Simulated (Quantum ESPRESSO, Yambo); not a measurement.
# Quasiparticle gap of SnI2 (1T monolayer) in Yambo, part 2 of 3

How does a plane-wave GW calculation on SnI2 (1T monolayer) run from the first input to the gap?

Quantum ESPRESSO 7.5 and Yambo 5.3.0; PBE and many-body steps on it, plane waves. Known limits of the many-body steps: not at the basis limit; no spin-orbit coupling.

So far. Step 2 (Ground state): The gap is indirect, with the least direct gap 0.39 eV higher. Step 3 (Bands along the symmetry lines): The gap is 2.048 eV, −0.003 eV from the run before at this level.

## Step 4: Empty states on the mesh, 6×6×1 mesh, 172 bands

Level of this step: DFT, PBE, plane waves, norm-conserving pseudopotentials (Quantum ESPRESSO).

The sums over transitions need many empty states on a uniform mesh; this step solves for them.

pw.in

```
&control
  calculation = 'nscf'
  prefix = 'x'
  outdir = 'o'
  pseudo_dir = 'pseudo'
/
&system
  ibrav = 0
  nat = 3
  ntyp = 2
  ecutwfc = 84.0
  nbnd = 172
  force_symmorphic = .true.
/
&electrons
  conv_thr = 1e-9
  electron_maxstep = 80
  diago_full_acc = .true.
  diago_thr_init = 5e-6
/
ATOMIC_SPECIES
  Sn 118.71 Sn.upf
  I 126.9 I.upf
CELL_PARAMETERS angstrom
  4.5785710150 0.0000000003 0.0000000000
  -2.2892855077 3.9651588119 0.0000000000
  0.0000000000 0.0000000000 16.0000000000
ATOMIC_POSITIONS crystal
  Sn 0.0000000000 0.0000000000 0.5000000000
  I 0.3333333333 0.6666666667 0.6153960263
  I 0.6666666667 0.3333333333 0.3846039737
K_POINTS automatic
  6 6 1 0 0 0
```

Launch:

```console
$ OMP_NUM_THREADS=1 mpirun -n 8 pw.x -nk 4 -in pw.in > pw.out
```

What it wrote:

```text
[banner, memory and clock lines left out]
Program PWSCF v.7.5 starts

     Atomic positions and unit cell read from directory:
     o/x.save/

     Message from routine setup:
     using ibrav=0 with symmetry is DISCOURAGED, use correct ibrav instead

     bravais-lattice index     =            0
     lattice parameter (alat)  =       8.6522  a.u.
     unit-cell volume          =    1960.2304 (a.u.)^3
     number of atoms/cell      =            3
     number of atomic types    =            2
     number of electrons       =        72.00
     number of Kohn-Sham states=          172
     kinetic-energy cutoff     =      84.0000  Ry
     charge density cutoff     =     336.0000  Ry
     Exchange-correlation= PBE
                           (   1   4   3   4   0   0   0)

     celldm(1)=   8.652245  celldm(2)=   0.000000  celldm(3)=   0.000000
     celldm(4)=   0.000000  celldm(5)=   0.000000  celldm(6)=   0.000000

     crystal axes: (cart. coord. in units of alat)
               a(1) = (   1.000000   0.000000   0.000000 )
               a(2) = (  -0.500000   0.866025   0.000000 )
               a(3) = (   0.000000   0.000000   3.494540 )

     reciprocal axes: (cart. coord. in units 2 pi/alat)
               b(1) = (  1.000000  0.577350 -0.000000 )
               b(2) = ( -0.000000  1.154701  0.000000 )
               b(3) = (  0.000000 -0.000000  0.286161 )
     Pseudo is Norm-conserving + core correction, Zval = 22.0
     Generated using ONCVPSP code by D. R. Hamann
     Using radial grid of 1628 points,  6 beta functions with:
     Pseudo is Norm-conserving + core correction, Zval = 25.0
     Generated using ONCVPSP code by D. R. Hamann
     Using radial grid of 1188 points,  8 beta functions with:
     Sn               22.00   118.71000     Sn( 1.00)
     I                25.00   126.90000     I ( 1.00)

     12 Sym. Ops., with inversion, found

   Cartesian axes

     site n.     atom                  positions (alat units)
         1        Sn     tau(   1) = (   0.0000000   0.0000000   1.7472700  )
         2        I      tau(   2) = (  -0.0000000   0.5773503   2.1505261  )
         3        I      tau(   3) = (   0.5000000   0.2886751   1.3440140  )

     number of k points=     7
                       cart. coord. in units 2pi/alat
        k(    1) = (   0.0000000   0.0000000   0.0000000), wk =   0.0555556
        k(    2) = (  -0.0000000   0.1924501   0.0000000), wk =   0.3333333
        k(    3) = (  -0.0000000   0.3849002   0.0000000), wk =   0.3333333
        k(    4) = (   0.0000000  -0.5773503   0.0000000), wk =   0.1666667
        k(    5) = (   0.1666667   0.2886751   0.0000000), wk =   0.3333333
        k(    6) = (   0.1666667   0.4811252   0.0000000), wk =   0.6666667
        k(    7) = (   0.3333333   0.5773503   0.0000000), wk =   0.1111111

     Dense  grid:   203955 G-vectors     FFT dimensions: (  54,  54, 180)

     The potential is recalculated from file :
     o/x.save/charge-density

     Starting wfcs are   39 randomized atomic wfcs +  133 random wfcs

     Band Structure Calculation

     End of band structure calculation

          k = 0.0000 0.0000 0.0000 ( 25553 PWs)   bands (ev):

  -175.2410-175.2410-129.7095-122.1703-122.1703-122.1695-122.1695-122.1695
  -122.1695 -85.4834 -85.4804 -85.4804 -44.7839 -44.7839 -44.7835 -44.7835
   -44.7829 -44.7822 -44.7822 -44.7801 -44.7791 -44.7791 -21.6317 -21.6305
   -21.6305 -21.6281 -21.6281 -12.8216 -12.4125  -6.5062  -2.1523  -1.9372
[...]
[... 10 further rows ...]
[...]
34.3105  34.4027  34.4028  34.4942

          k =-0.0000 0.1925 0.0000 ( 25472 PWs)   bands (ev):

  -175.2410-175.2410-129.7095-122.1703-122.1703-122.1695-122.1695-122.1695
[...]
[... 10 further rows ...]
[...]
34.5408  34.7121  34.7894  34.8972

          k =-0.0000 0.3849 0.0000 ( 25478 PWs)   bands (ev):

  -175.2410-175.2410-129.7095-122.1703-122.1703-122.1695-122.1695-122.1695
[...]
15.6135  15.7758  16.3381  16.5247  16.6922  17.0156  17.0632  17.4949
     [... 10 further rows ...]
    32.8134  32.9962  33.0787  33.4589  33.5949  33.5997  33.9934  34.1448
    34.2204  34.3534  34.6955  34.8221

          k = 0.0000-0.5774 0.0000 ( 25470 PWs)   bands (ev):

     [... further k-points ...]

     highest occupied, lowest unoccupied level (ev):    -0.8215    1.2571

     XML data file, pseudopotentials, collected wavefunctions
```

The job ended after 77 s (8 MPI ranks of Arm Neoverse V2, shared host; peak memory 2.1 GiB).

This step gave:

```
gap                                                           : 2.079 eV
k of the valence top                                          : 0.1667, 0.1667, 0
k of the conduction bottom                                    : 0, 0, 0
least direct gap                                              : 2.441 eV
k points computed                                             : 7
lowest point of the top converged band, above the valence top : 34.80 eV
```

On this mesh the gap is 2.079 eV.

## Step 5: Conversion and set-up

This step: Yambo 5.3.0; conversion and set-up on PBE, plane waves, norm-conserving pseudopotentials.

The states are converted to the many-body program's format and the q mesh is built.

Launch:

```console
$ (cd o/x.save; p2y > p2y.log; mv SAVE ../..); yambo > setup.log
```

What it wrote:

```text
 Yambo, version 5.3.0

 [02] CORE Variables Setup
 =========================

  [02.01] Unit cells
  ==================

  Cell kind             :  HCP
  Atoms in the cell     :  Sn  I
  number of Sn atoms    :  1
  number of I  atoms    :  2

  List of atomic masses
  Mass of Sn    :  118.7100
  Mass of I     :  126.9000

  List of atomic coordinates    : [cc]
  Sn1       :   0.00000   0.00000  15.11781  order 1
  I1       : -0.68458E-09   4.9954       18.607      order 2
  I2       :   4.32612   2.49769  11.62874  order 3

  Alat factors          :   8.65225   7.49306  30.23562 [a.u.]
  Direct lattice volume :   1960.23    [a.u.]
  Direct lattice vectors:  A[ 1 ]  A[ 2 ]  A[ 3 ]
   A[ 1 ]:   1.0000      0.75659E-10   0.0000      [iru]
    8.6522      0.56692E-09   0.0000      [cc]
   A[ 2 ]: -0.500000  1.000000  0.000000  [iru]
  -4.326123  7.493064  0.000000  [cc]
   A[ 3 ]:  0.000000  0.000000  1.000000  [iru]
    0.00000   0.00000  30.23562  [cc]

  Recip. lattice volume :  0.126541 [a.u.]
  Recip. lattice vectors:  B[ 1 ]  B[ 2 ]  B[ 3 ]
   B[ 1 ]:  1.000000  0.500000  0.000000  [iku]
   0.726191  0.419267 -0.000000  [cc]
   B[ 2 ]: -0.75659E-10   1.0000       0.0000      [iku]
  -0.54943E-10  0.83853       0.0000      [cc]
   B[ 3 ]:  0.000000  0.000000  1.000000  [iku]
   0.000000 -0.000000  0.207807  [cc]

  [02.02] Symmetries
  ==================

  Inversion symmetry    : yes
  Spatial inversion     : yes
  Inversion index       :   7
  K-space Time-reversal : no
  Magnetic symmetries   : no
  Group table correct   : yes
  Symmetries units      :  [cc]

   [S  1]:   1.0000     -0.24087E-26   0.0000     -0.66985E-16   1.0000       0.0000       0.0000       0.0000       1.0000
   [S  2]:   1.0000      0.13105E-09   0.0000      0.10088E-09  -1.0000       0.0000       0.0000       0.0000      -1.0000
   [S  3]: -0.500000  0.866025  0.000000 -0.866025 -0.500000  0.000000  0.000000  0.000000  1.000000
[...]
[S 11]:  0.500000  0.866025  0.000000  0.866025 -0.500000  0.000000  0.000000  0.000000  1.000000
   [S 12]:  0.500000 -0.866025  0.000000 -0.866025 -0.500000  0.000000  0.000000  0.000000  1.000000

  [02.03] Reciprocal space
  ========================

  nG shells         :   8768
  nG charge         :  203955
  nG WFs            :  29557
  nC WFs            :  25553
  G-vecs. in first 80 shells:  [ Number ]
     1    3    5    7    9   15   27   39   41
    53   65   67   79   85   87   99  111  123
   135  137  149  155  167  179  191  203  215
[...]
803   815   827   839   851   863   875   887
  ...
  Shell energy in first 80 shells:  [ mHa ]
[...]
3238.29      3250.49      3358.45      3460.81      3509.59      3518.99      3565.47      3649.04      3667.33
    3703.92      3842.87      3941.43      4000.61      4018.90      4163.95      4209.93      4218.83      4222.13
[...]
K/Q-points units:
  rlu = crystal or reduced units; cc = cartesian coordinates; iku = interal k-units

  K [1]          [rlu]:  0.000000  0.000000  0.000000
         WF components:  25553
  K [2]          [rlu]: -0.32792E-27  0.16667       0.0000
         WF components:  25472
  K [3]          [rlu]: -0.65584E-27  0.33333       0.0000
         WF components:  25478
  K [4]          [rlu]:  0.25690E-27 -0.50000       0.0000
         WF components:  25470
  K [5]          [rlu]:  0.166667  0.166667  0.000000
         WF components:  25499
  K [6]          [rlu]:  0.166667  0.333333  0.000000
         WF components:  25487
  K [7]          [rlu]:  0.333333  0.333333  0.000000
         WF components:  25434

  [02.05] Energies & Occupations
  ==============================

  [X] === General ===
  [X] Electronic Temperature                        :  0.000000  0.000000 [eV K]
  [X] Bosonic    Temperature                        :  0.000000  0.000000 [eV K]
  [X] Finite Temperature mode                       : no
  [X] El. density                                   :  0.24787E+24 [cm-3]
  [X] Fermi Level                                   : -0.821485 [eV]

  [X] === Gaps and Widths ===
  [X] Conduction Band Min                           :  2.078552 [eV]
  [X] Valence Band Max                              :  0.000000 [eV]
  [X] Filled Bands                                  :   36
  [X] Empty Bands                                   :   37  172
  [X] Direct Gap                                    :  2.441304 [eV]
  [X] Direct Gap localized at k                     :  1
  [X] Indirect Gap                                  :  2.078552 [eV]
  [X] Indirect Gap between kpts                     :   5   1
  [X] Last valence band width                       :  0.565941 [eV]
  [X] 1st conduction band width                     :  1.473940 [eV]

  E @ K [1]:  [eV]
  -174.4195 -174.4195 -128.8880 -121.3488 -121.3488 -121.3480 -121.3480 -121.3480
[...]
occ @ K [1]
[...]
E @ K [2]:  [eV]
[...]
occ @ K [2]
[...]
E @ K [3]:  [eV]
[...]
occ @ K [3]
[...]
E @ K [4]:  [eV]
[...]
occ @ K [4]
[...]
E @ K [5]:  [eV]
[...]
occ @ K [5]
[...]
E @ K [6]:  [eV]
[...]
occ @ K [6]
[...]
E @ K [7]:  [eV]
[...]
occ @ K [7]
[...]
0.000000  0.000000  0.000000  0.000000  0.000000  0.000000  0.000000  0.000000
   0.000000  0.000000  0.000000  0.000000  0.000000  0.000000  0.000000  0.000000

 [03] Transferred momenta grid and indexing
 ==========================================

 IBZ Q-points                                      :   7
 BZ  Q-points                                      :   36

 K/Q-points units:
 rlu = crystal or reduced units; cc = cartesian coordinates; iku = interal k-units

 Q [1]          [rlu]:  0.000000  0.000000  0.000000
 Q [2]          [rlu]: -0.12891E-16  0.16667       0.0000
 Q [3]          [rlu]: -0.25783E-16  0.33333       0.0000
 Q [4]          [rlu]:  0.38674E-16 -0.50000       0.0000
 Q [5]          [rlu]:  0.166667  0.166667  0.000000
 Q [6]          [rlu]:  0.166667  0.333333  0.000000
 Q [7]          [rlu]:  0.333333  0.333333  0.000000

  [03.01] X indexes
  =================

   [03.01.01] Sigma indexes
   ========================

 [06] Game Over & Game summary
```

Hardware: 1 MPI rank.

(Continued in part 3 of 3.)

[Paths, hosts, dates, memory and timing lines, banners, echoed tables and standing remarks are left out of the program output.]

[Logs are printed without paths, hosts, clocks, repeated set-up lines and the standing remarks that a program may print on its own settings, such as how far it seeks lower states.]

[Runs of the session that timed out or met a known fault of the program may be left out.]

[Hosts, paths, dates, database ids (printed as entryN), source tags and the programs' standing remarks are cut or masked in the printed files.]
